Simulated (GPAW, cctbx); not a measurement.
# Fe3RhN: what bonding does to one electron reflection, worked out

Fe3RhN, Pm-3m (no. 221), a = 3.8500 Å, b = 3.8500 Å, c = 3.8500 Å, α = 90.00°, β = 90.00°, γ = 90.00°.

| atom | mult. | x | y | z |
| --- | --- | --- | --- | --- |
| Rh1 | 1 | 0 | 0 | 0 |
| Fe1 | 3 | 0 | 1/2 | 1/2 |
| N1 | 1 | 1/2 | 1/2 | 1/2 |

The structure was built from the perovskite structure type, with a starting volume within about 10 % of a database entry's, and then relaxed; it need not be the stable form.

A DFT run (GPAW, PBE, 550 eV, 6×6×6 k-points, Fermi–Dirac width 0.1 eV, spin-polarised) gives the static X-ray structure factor of 111 as 87.391 e for the conventional cell; superposed free atoms give 87.729 e. **Problem.** Find the Fourier component V of the crystal potential and the two-beam extinction distance at 80 kV in both cases.

## 1. Geometry

The cell volume is Ω = 57.07 Å³ and d(111) = 2.2228 Å, so g = 1/d = 0.4499 Å⁻¹.

## 2. The nuclei

Electrons feel nuclei as well as electrons, so the nuclear charges are summed with the same phases.

Phase sums Σ exp(2πi h·x), turned so that the total is real and positive: Rh +1.000, Fe +3.000, N -1.000. Then F_Z = 45 × (+1.000) + 26 × (+3.000) + 7 × (-1.000) = 116.00 e. The electron term has the same sign for this reflection.

## 3. Mott–Bethe

Poisson's equation, term by term, gives V = (e/4πε₀)(F_Z − F)/(πΩg²), with e/4πε₀ = 14.3996 V Å.

The prefactor is 14.3996 × 2.2228²/(π × 57.07) = 0.39684 V per electron. Free atoms: (116.00 − 87.729) × 0.39684 = 11.219 V. Crystal: (116.00 − 87.391) × 0.39684 = 11.353 V. F changes by -0.39 % and V by +1.2 %: the same 0.34 e is measured against F_Z − F = 28.3 e in place of F = 87.7 e.

## 4. Extinction distance

In the two-beam case ξ = 1/(λU) with U = 2γm₀eV/h², that is ξ = 150.41 V Å²/(γλV).

At 80 kV, λ = 0.04176 Å and γ = 1.1566. Free atoms: ξ = 278 Å. Crystal: ξ = 274 Å. The thickness fringes go as sin²(πt/ξ), so the two patterns slip by a quarter of a period when t|1/ξ₁ − 1/ξ₀| = 1/4, at t ≈ 580 nm. Thermal motion, absorption and many-beam coupling, left out here, change a real pattern.

## 5. Answer

V(111) is 11.35 V against 11.22 V, and ξ is 274 against 278 Å. Limits: static atoms, two beams; a ferromagnetic start is the only order tried, and the real ground state may be antiferromagnetic or insulating; no Hubbard U on Fe.

Measured cost of the runs behind these results (Fe3RhN), on shared hosts:

| program | run | level | atoms | k-mesh | cutoff | hardware | wall time |
| --- | --- | --- | --- | --- | --- | --- | --- |
| GPAW | relaxation | PBE, spin-polarised | 5 | 5×5×5 | 900 eV | 4 MPI ranks of Arm Neoverse V1 | 78 s |
| GPAW | SCF and density | PBE, spin-polarised | 5 | 6×6×6 | 550 eV | 4 MPI ranks of Arm Neoverse V1 | 26 s |
| cctbx | structure factors | – | – | – | – | 1 thread of Arm Neoverse V1 | 0.26 s |

Each time is that of one step. Some steps read the files of earlier runs, which need not all be listed here.
